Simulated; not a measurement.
# Sc on Ir(100): change of the work function, part 4 of 5

Aim: the work function of Ir(100) at several coverages of Sc (bridge site), and the dipole that each adsorbate carries.

Plane-wave DFT, PBE, built-in PAW.

So far, work function, upper face (eV): step 2 (the clean slab) 5.56; step 3 (adsorbate added, coverage 0.25 ML) 2.35; step 4 (the covered slab, coverage 0.5 ML) 3.02; step 6 (the slab at 0.25 ML, atoms frozen) 2.35.

## (7) The substrate of the 0.25 ML cell alone

System of this step: Sc/Ir(100), substrate alone, atoms held. The cell holds 16 atoms: 16 Ir. Its edges and angles: a = 5.431 Å, b = 5.431 Å, c = 26.713 Å, α = 90.0°, β = 90.0°, γ = 90.0°. Vacuum lies along c.

The second part, atoms unmoved.

input.yaml

```yaml
crystal:
  lattice:
    - [5.4305800796, 0.0, 0.0]
    - [0.0, 5.4305800796, 0.0]
    - [0.0, 0.0, 26.7133825798]
  atoms:
    - { symbol: Ir, position: [0.25, 0.25, 0.3369097857] }
    - { symbol: Ir, position: [0.0, 0.0, 0.4087838733] }
    - { symbol: Ir, position: [0.25, 0.2525071675, 0.483228054] }
    - { symbol: Ir, position: [-0.0077377261, 0.0, 0.5520754815] }
    - { symbol: Ir, position: [0.25, 0.75, 0.3369097857] }
    - { symbol: Ir, position: [0.0, 0.5, 0.4087838733] }
    - { symbol: Ir, position: [0.25, 0.7474928325, 0.483228054] }
    - { symbol: Ir, position: [0.0011957959, 0.5, 0.554442474] }
    - { symbol: Ir, position: [0.75, 0.25, 0.3369097857] }
    - { symbol: Ir, position: [0.5, 0.0, 0.4087838733] }
    - { symbol: Ir, position: [0.75, 0.256280117, 0.481782029] }
    - { symbol: Ir, position: [0.5077377261, 0.0, 0.5520754815] }
    - { symbol: Ir, position: [0.75, 0.75, 0.3369097857] }
    - { symbol: Ir, position: [0.5, 0.5, 0.4087838733] }
    - { symbol: Ir, position: [0.75, 0.743719883, 0.481782029] }
    - { symbol: Ir, position: [0.4988042041, 0.5, 0.554442474] }
kpoints:
  mp_grid: { grid: [6, 6, 1] }
hamiltonian:
  xc: pbe
scf:
  occupations: { method: fermi_dirac, width: 0.1 }
  convergence: { dr2_threshold: 1.0e-08 }
efield:
  axis: 3
  dipole_correction: true
  ramp_position: 0.97
  ramp_width: 0.06
output:
  write_potential: true
  write_density: true
  volumetric_format: npy
```

Command:

```
$ dft run input.yaml --threads 8 --pin off --max-ram 12288MiB --backend cpu --events-out ev --progress --plain --runs-dir out
```

Numbers of over 12 decimals in the logs are rounded to 6 here.

Log:

```text
[...]
Crystal: 16 atoms, lattice volume = 787.810 Å³
Basis set: ecut = 420 eV, 15357 PW (Γ)
Bands: 164, of which v1, the nominal top of the filled ones, is band 136 counted from 1 (135 counted from 0)
Symmetry: 4 space group operations
[...]
k-points: 16 of 36
[...]
SCF iter   1: F=—  HF=-190954.374974 eV  |F-HF|=—  |Δ(HF+E_count)|=         —  Δρ=6.09e-3  dr2=1.97e0  ethr=1.77e-3  p=0.003 e·Å  D=7.73e-4 V/Å  ΔV_dip=-0.02 eV  dr2_dipole=3.45e-3  V_vac-E_F(+/−)=5.14/5.16 eV  ⟨swp⟩=8.6  Hψ=11227  notcnv=0  defer=41
[...]
SCF iter  10: F=-190954.297738 eV  HF=-190954.297738 eV  |F-HF|=3.84e-9  |Δ(HF+E_count)|=   2.96e-8  Δρ=6.00e-7  dr2=4.07e-9  ethr=3.68e-12  p=0.001 e·Å  D=2.59e-4 V/Å  ΔV_dip=-0.01 eV  dr2_dipole=5.83e-11  V_vac-E_F(+/−)=5.55/5.56 eV  ⟨swp⟩=18.2  Hψ=8700  notcnv=0
SCF 1 converged in 10 iterations: F = -190954.297738 eV  dr2 = 4.07e-9
[...]
SCF converged after 10 iterations
Free energy (F): -190954.297738 eV
[...]
Internal energy: -190953.526807 eV  (E = F + TS)
E sigma→0 (E₀):  -190953.912273 eV
Entropy (-TS):   -0.770930 eV (-48.183 meV/atom)
Fermi energy:    3.421397 eV
Dipole field:    D = 0.000264 V/Å  (p = 0.001148 e·Å, saw-weighted, corrected)
Work function:   Φ+ = 5.5495 eV   Φ− = 5.5565 eV
[...]
--- Band table (eV; the first three rows and the last of 16) ---
  k-point 0: bands = [... 132 lower, 3.5216, 3.5291, 3.9220, 3.9243, 4.1605, 4.1776, 4.1822, 4.1951, ... 24 higher]
  k-point 1: bands = [... 132 lower, 3.6147, 3.7324, 3.7775, 3.7864, 3.8979, 3.9008, 3.9299, 3.9894, ... 24 higher]
  k-point 2: bands = [... 132 lower, 3.2018, 3.2868, 3.3173, 3.4738, 3.6525, 3.6575, 3.6776, 3.9022, ... 24 higher]
  k-point 15: bands = [... 132 lower, 2.2475, 2.2514, 2.2770, 2.2969, 3.0655, 3.0873, 3.0993, 3.1307, ... 24 higher]
```

It took 25 s on 8 threads of Intel Xeon 6975P-C (Granite Rapids), shared host; peak memory 5.2 GiB; 3 min of CPU time.

Numbers from this step:

* energy at zero smearing: -190953.9123 eV
* work function, upper face: 5.549 eV
* dipole along the normal: 0.001148 e·Å

The work function of the upper face is 5.55 eV.

## (8) The adsorbate layer of the 0.25 ML cell alone

System of this step: Sc/Ir(100), adsorbate layer alone, atoms held. The cell holds 1 atom: 1 Sc. Its edges and angles: a = 5.431 Å, b = 5.431 Å, c = 26.713 Å, α = 90.0°, β = 90.0°, γ = 90.0°. Vacuum lies along c.

The third part; a free layer of atoms may carry a moment, so spin is on.

input.yaml, the sections that differ from step 7:

```yaml
crystal:
  lattice:
    - [5.4305800796, 0.0, 0.0]
    - [0.0, 5.4305800796, 0.0]
    - [0.0, 0.0, 26.7133825798]
  atoms:
    - { symbol: Sc, position: [0.25, 0.0, 0.6267055802], spin: 1.0 }
magnetization:
  spin_polarized: true
# kpoints, hamiltonian, scf, efield, output: as in step 7
```

Log:

```text
[...]
Crystal: 1 atoms, lattice volume = 787.810 Å³
Basis set: ecut = 420 eV, 15357 PW (Γ)
Bands: 10, of which v1, the nominal top of the filled ones, is band 6 counted from 1 (5 counted from 0)
Symmetry: 8 space group operations
k-points: 10 of 36
[...]
Starting moments: Σ|m| = 1 μB on 1 of 1 site
[...]
SCF iter   1: F=—  HF=-2131.845223 eV  |F-HF|=—  |Δ(HF+E_count)|=         —  Δρ=1.21e-3 (↑1.21e-3 ↓5.68e-4)  dr2=1.87e-2  dr2_m=3.41e-3  M=1.149 μB ∫|m|=1.149 μB  β_m=1.00  ethr=1.68e-4  p=0.000 e·Å  D=4.21e-9 V/Å  ΔV_dip=-0.00 eV  dr2_dipole=1.28e-11  V_vac-E_F(+/−)=3.55/3.55 eV  ⟨swp⟩=1.4  Hψ=3385  notcnv=0
[...]
automatic band count: the SCF goes on with 14 bands, as 10 were too few: the levels above may hold too much charge
[...]
spin=Collinear: LDOS preconditioning applied to the charge; magnetization (m = ρ↑ − ρ↓) channel mixes plain (no charge-response kernel on spin).
SCF iter   2: F=—  HF=-2131.855622 eV  |F-HF|=—  |Δ(HF+E_count)|=   1.04e-2  Δρ=8.54e-4 (↑8.54e-4 ↓4.88e-4)  dr2=1.30e-2  dr2_m=6.82e-4  M=1.186 μB ∫|m|=1.186 μB  β_m=0.50  ethr=1.68e-4  p=0.000 e·Å  D=2.87e-6 V/Å  ΔV_dip=-0.00 eV  dr2_dipole=2.04e-9  V_vac-E_F(+/−)=3.53/3.53 eV  ⟨swp⟩=1.8  Hψ=324  notcnv=0
density mixer auto → msr1: a metal under ldos (density of states about μ 2.99 of a free-electron gas's, 30 screened modes)
SCF iter   3: F=—  HF=-2131.983534 eV  |F-HF|=—  |Δ(HF+E_count)|=         —  Δρ=4.62e-3 (↑4.62e-3 ↓3.75e-4)  dr2=4.84e-2  dr2_m=3.80e-2  M=1.198 μB ∫|m|=1.201 μB  β_m=1.00  ethr=1.19e-4  p=0.000 e·Å  D=1.62e-6 V/Å  ΔV_dip=-0.00 eV  dr2_dipole=3.67e-9  V_vac-E_F(+/−)=3.46/3.46 eV  ⟨swp⟩=2.8  Hψ=499  notcnv=0  κ⁻¹=1.0e0(r=1)
[...]
SCF iter  15: F=-2131.936505 eV  HF=-2131.936505 eV  |F-HF|=4.05e-11  |Δ(HF+E_count)|=  8.54e-10  Δρ=1.03e-7 (↑1.03e-7 ↓1.46e-8)  dr2=4.61e-11  dr2_m=1.91e-11  M=1.289 μB ∫|m|=1.297 μB  ethr=1.00e-12  p=0.000 e·Å  D=7.95e-7 V/Å  ΔV_dip=-0.00 eV  dr2_dipole=1.11e-15  V_vac-E_F(+/−)=3.45/3.45 eV  ⟨swp⟩=1.4  Hψ=968  notcnv=0
SCF 1 converged in 15 iterations: F = -2131.936505 eV  dr2 = 4.61e-11
[...]
Bands: 14, of which v1, the nominal top of the filled ones, is band 6 counted from 1 (5 counted from 0)
Symmetry: 2 space group operations
k-points: 16 of 36 (time reversal used)
[...]
Starting moments: Σ|m| = 1 μB on 1 of 1 site; this step starts from the density that it was given
[...]
SCF iter   1: F=—  HF=-2131.936505 eV  |F-HF|=—  |Δ(HF+E_count)|=         —  Δρ=1.03e-7 (↑1.03e-7 ↓1.45e-8)  dr2=4.59e-11  dr2_m=1.91e-11  M=1.289 μB ∫|m|=1.297 μB  ethr=1.00e-12  p=0.000 e·Å  D=7.95e-7 V/Å  ΔV_dip=-0.00 eV  dr2_dipole=1.10e-15  V_vac-E_F(+/−)=3.45/3.45 eV  ⟨swp⟩=1.0  Hψ=2918  notcnv=0
efield: sawtooth ramp at fractional position 0.9700 (kept from the solve that this one continues, or follows in the run), width 0.0600; the density the first Hamiltonian is built on has a dipole p = 0.000 e·Å; the dipole correction subtracts the counter field D = 7.95e-7 V/Å, which shifts the + side's vacuum level by -0.00 eV against the − side's; the planar-averaged density in the ramp window peaks in size at 9.4e-8 e/Å³
[...]
SCF iter   2: F=—  HF=-2131.951281 eV  |F-HF|=—  |Δ(HF+E_count)|=   1.48e-2  Δρ=3.22e-3 (↑3.22e-3 ↓4.74e-4)  dr2=8.53e-2  dr2_m=1.55e-2  M=1.210 μB ∫|m|=1.218 μB  ethr=9.09e-6  p=0.000 e·Å  D=2.20e-6 V/Å  ΔV_dip=-0.00 eV  dr2_dipole=5.28e-11  V_vac-E_F(+/−)=3.28/3.28 eV  ⟨swp⟩=1.0  Hψ=2851  notcnv=0
[...]
SCF iter   4: F=—  HF=-2131.936505 eV  |F-HF|=—  |Δ(HF+E_count)|=   7.53e-4  Δρ=3.10e-6 (↑3.10e-6 ↓6.56e-7)  dr2=5.83e-8  dr2_m=1.41e-8  M=1.289 μB ∫|m|=1.297 μB  ethr=1.26e-6  p=0.000 e·Å  D=3.17e-6 V/Å  ΔV_dip=-0.00 eV  dr2_dipole=1.84e-10  V_vac-E_F(+/−)=3.45/3.45 eV  ⟨swp⟩=1.0  Hψ=1049  notcnv=0
an SCF along what the orbitals of the run's state read of its open shells (or to have them read: on a GPU, or by another smearing), with 6 of the crystal's symmetry operations given up (16 k-points in place of 10), reached no lower state that the run goes on to. This is no proof of a minimum
[...]
SCF converged after 15 iterations
an eigenvalue changed by more than its tolerance at an iteration that met the thresholds in force, so the SCF went on 1 time: the last check found none over its tolerance
Magnetization: 1.2892 μB (6.1446 up, 4.8554 down)
Absolute magnetization: 1.2962 μB (∫|ρ↑−ρ↓|, with the PAW one-centre terms)
[...]
Per-site moments (μB) at R_I (Å): [(1.245252, 2.240114282835)]
Free energy (F): -2131.936505 eV
[...]
Internal energy: -2131.793232 eV  (E = F + TS)
E sigma→0 (E₀):  -2131.864869 eV
Entropy (-TS):   -0.143274 eV (-143.274 meV/atom)
Fermi energy:    -2.941732 eV
Dipole field:    D = 0.000001 V/Å  (p = 0.000004 e·Å, saw-weighted, corrected)
Work function:   Φ+ = 3.4506 eV   Φ− = 3.4506 eV
[...]
--- Band table (eV; the first three rows and the last of 20) ---
  k-point 0 ↑: bands = [... 2 lower, -32.9390, -32.8731, -4.3952, -3.1112, -3.0762, -2.3528, -2.3515, -2.3515, ... 4 higher]
  k-point 1 ↑: bands = [... 2 lower, -32.9390, -32.8731, -4.2732, -3.0862, -3.0622, -2.4015, -2.3767, -2.3485, ... 4 higher]
  k-point 2 ↑: bands = [... 2 lower, -32.9390, -32.8731, -3.9726, -3.0656, -2.9488, -2.4766, -2.4221, -2.3424, ... 4 higher]
  k-point 9 ↓: bands = [... 2 lower, -32.1318, -31.9626, -2.4661, -2.3121, -2.0784, -2.0784, -1.5646, -1.4442, ... 4 higher]
```

The job ended after 11 s (8 threads; peak memory 1.5 GiB).

Numbers from this step:

| Item | Value |
| --- | --- |
| energy at zero smearing | -2131.8649 eV |
| total moment | 1.289 μB |
| site moments | 1.245 μB |
| work function, upper face | 3.451 eV |
| dipole along the normal | 3.56e-6 e·Å |

Site moment by atom:

```tsv
atom	site moment (μB)
Sc1	1.25
```

The free layer carries a moment of 1.3 μB a cell.

## (9) Where the charge went at 0.25 ML

This step: plane-wave DFT, PBE, built-in PAW; density difference on adsorption.

The densities of the parts are taken from that of the whole and averaged over planes; the first moment of what is left gives the step in the potential.

Numbers from this step:

* largest charge moved: 0.01314 e/Å²
* potential step from the moved charge: -3.207 eV

The electron density difference oscillates, so the rows of the table below give means over windows of 0.5 Å about each position, cut where the curve ends. Its maxima inside the range that stand out by 2 % of the span (Å: e/Å³): 12.91: 0.00173, 14.25: -0.00236, 14.84: -0.00219, 15.88: 0.0251, 17.22: 0.00187. Its minima: 12.02: -5.8e-4, 13.95: -0.00410, 14.54: -0.00503, 15.14: -0.00698, 16.77: -0.0119, 17.81: -0.00775.

Planar mean, whole system less its parts. Electron density difference against z; means over each step:

```tsv
z (Å)	electron density difference (e/Å³)
6.5	-2.4e-6
7.0	-1.2e-5
7.5	-4.1e-5
8.0	-3.1e-5
8.5	1.4e-4
9.0	-2.0e-4
9.5	4.3e-5
10.0	2.4e-4
10.5	-8.2e-5
11.0	-2.3e-4
11.5	1.4e-4
12.0	-4.3e-4
12.5	4.7e-4
13.0	0.00150
13.5	-0.00101
14.0	-0.00341
14.5	-0.00379
15.0	-0.00430
15.5	0.0115
16.0	0.0213
16.5	7.0e-4
17.0	-0.00373
17.5	-0.00419
18.0	-0.00719
18.5	-0.00443
19.0	-0.00197
19.5	-7.2e-4
20.0	-2.3e-4
20.5	-6.4e-5
21.0	-1.3e-5
21.5	0
```

Planar mean, whole system less its parts. The electrons moved below z by z:

```tsv
z (Å)	electrons moved below z (e/Å²)
6	0
7	-4.0e-6
8	-4.6e-5
9	-4.6e-5
10	1.2e-5
11	-6.6e-5
12	-1.5e-4
13	5.3e-4
14	-9.6e-4
15	-0.00450
16	0.00798
17	0.00922
18	0.00486
19	7.4e-4
20	6.1e-5
21	-1.3e-6
22	-1.6e-6
23	-2.0e-7
```

## (10) Varying the input

This step: plane-wave DFT, PBE, built-in PAW.

System of this step: Sc/Ir(100). The cell holds 18 atoms: 16 Ir and 2 Sc. Cell: a = 5.431 Å, b = 5.431 Å, c = 26.713 Å, α = 90.0°, β = 90.0°, γ = 90.0°. Vacuum lies along c.

An input spoilt on purpose, to show how the run answers: it repeats the earlier run at 0.5 ML with efield.ramp_position from 0.97 to 0.458, and scf.max_iter set to 50.

input.yaml

```yaml
crystal:
  lattice:
    - [5.4305800796, 0.0, 0.0]
    - [0.0, 5.4305800796, 0.0]
    - [0.0, 0.0, 26.7133825798]
  atoms:
    - { symbol: Ir, position: [0.25, 0.25, 0.3369097857] }
    - { symbol: Ir, position: [0.0, 0.0, 0.4087838733] }
    - { symbol: Ir, position: [0.25, 0.25, 0.4824387945] }
    - { symbol: Ir, position: [0.0, 0.0, 0.5519138278] }
    - { symbol: Ir, position: [0.25, 0.75, 0.3369097857] }
    - { symbol: Ir, position: [0.0, 0.5, 0.4087838733] }
    - { symbol: Ir, position: [0.25, 0.75, 0.4824387945] }
    - { symbol: Ir, position: [0.0, 0.5, 0.5519138278] }
    - { symbol: Ir, position: [0.75, 0.25, 0.3369097857] }
    - { symbol: Ir, position: [0.5, 0.0, 0.4087838733] }
    - { symbol: Ir, position: [0.75, 0.25, 0.4824387945] }
    - { symbol: Ir, position: [0.5, 0.0, 0.5519138278] }
    - { symbol: Ir, position: [0.75, 0.75, 0.3369097857] }
    - { symbol: Ir, position: [0.5, 0.5, 0.4087838733] }
    - { symbol: Ir, position: [0.75, 0.75, 0.4824387945] }
    - { symbol: Ir, position: [0.5, 0.5, 0.5519138278] }
    - { symbol: Sc, position: [0.25, 0.0, 0.6630902143] }
    - { symbol: Sc, position: [0.75, 0.5, 0.6630902143] }
kpoints:
  mp_grid: { grid: [6, 6, 1] }
hamiltonian:
  xc: pbe
scf:
  occupations: { method: fermi_dirac, width: 0.1 }
  convergence: { dr2_threshold: 1.0e-08 }
  max_iter: 50
efield:
  axis: 3
  dipole_correction: true
  ramp_position: 0.458
  ramp_width: 0.06
relax:
  f_tol: 0.02
  max_steps: 60
  constraints: [{ sites: [0, 1, 4, 5, 8, 9, 12, 13] }]
output:
  bader: true
  dos: { projected: true, e_range: [-8, 4] }
  write_potential: true
  write_density: true
  volumetric_format: npy
```

Log:

```text
The last accepted step is kept in <dir> (removed where the run ends without a failure and the disk answers)
Engine: dft, x86_64-unknown-linux-gnu
Pseudopotentials: kind: paw
Pseudopotential: Ir, paw, valence charge 17, recommended cutoff 420 eV (normal), Ir.paw
Pseudopotential: Sc, paw, valence charge 11, recommended cutoff 420 eV (normal), Sc.paw
Functional definition: PBE
  parameter kappa = 0.804
  parameter beta = 0.066725
  exchange = pbe_x(kappa = kappa, mu = beta*pi^2/3)
  correlation = pbe_c(beta = beta)
Crystal: 18 atoms, lattice volume = 787.810 Å³
Basis set: ecut = 420 eV, 15357 PW (Γ), exchange–correlation on 80×80×360 points (8 copies of the dense FFT grid, shifted against one another)
Bands: 177, of which v1, the nominal top of the filled ones, is band 147 counted from 1 (146 counted from 0)
Symmetry: 8 space group operations
Space group: Cmm2 (ITA 35), of the structure as read, at distance tolerance 9.2e-5 Å
k-points: 16 of 36
Non-local potential: Ir, projectors of the file, l = 0: 3, l = 1: 2, l = 2: 2, l = 3: 1
Non-local potential: Sc, projectors of the file, l = 0: 3, l = 1: 2, l = 2: 3, l = 3: 1
PAW form: soft (Blöchl's): semilocal exchange-correlation on the pseudo side does not see the compensation charge
PAW one-centre angular grid: Ir, 590 points (default); XC on 64 Gauss nodes
PAW one-centre angular grid: Sc, 590 points (default); XC on 64 Gauss nodes
Initial density: superposition of atomic densities (neutral atoms: chi_scale 0, normalization atom), corrected by the library's trained network
Initial wavefunctions: pseudopotential atomic-orbital guess
Functional: x = pbe(κ = 0.804, μ = 0.219515), c = pbe(β = 0.066725)
Error: efield: ion 2 (Ir) at fractional coordinate 0.4824 along the field axis lies inside the sawtooth ramp with 2 of the planes that the density is read on at each end, [0.4469, 0.5291] — the ramp must sit in vacuum (an ion there feels the fictitious reversed slope); set or move the ramp (efield.ramp_position / ramp_width) or move the geometry
```

Run time: 0.36 s. Hardware: 8 threads; peak memory 1.5 GiB.

The input was rejected at the start.

The program's message: “Error: efield: ion 2 (Ir) at fractional coordinate 0.4824 along the field axis lies inside the sawtooth ramp with 2 of the planes that the density is read on at each end, [0.4469, 0.5291] — the ramp m …”

The fault put into the input: the ramp among the atoms.

[end of part 4 of 5]

[Logs are printed without paths, hosts, clocks, repeated set-up lines and the standing remarks that a program may print on its own settings, such as how far it seeks lower states.]

[Hosts, paths, dates, database ids (printed as entryN), source tags and the programs' standing remarks are cut or masked in the printed files.]

[Maps of the electrostatic potential energy from the program leave out the sawtooth potential of an applied field or a dipole correction, so their vacuum need not be flat; planar profiles and work functions include it.]
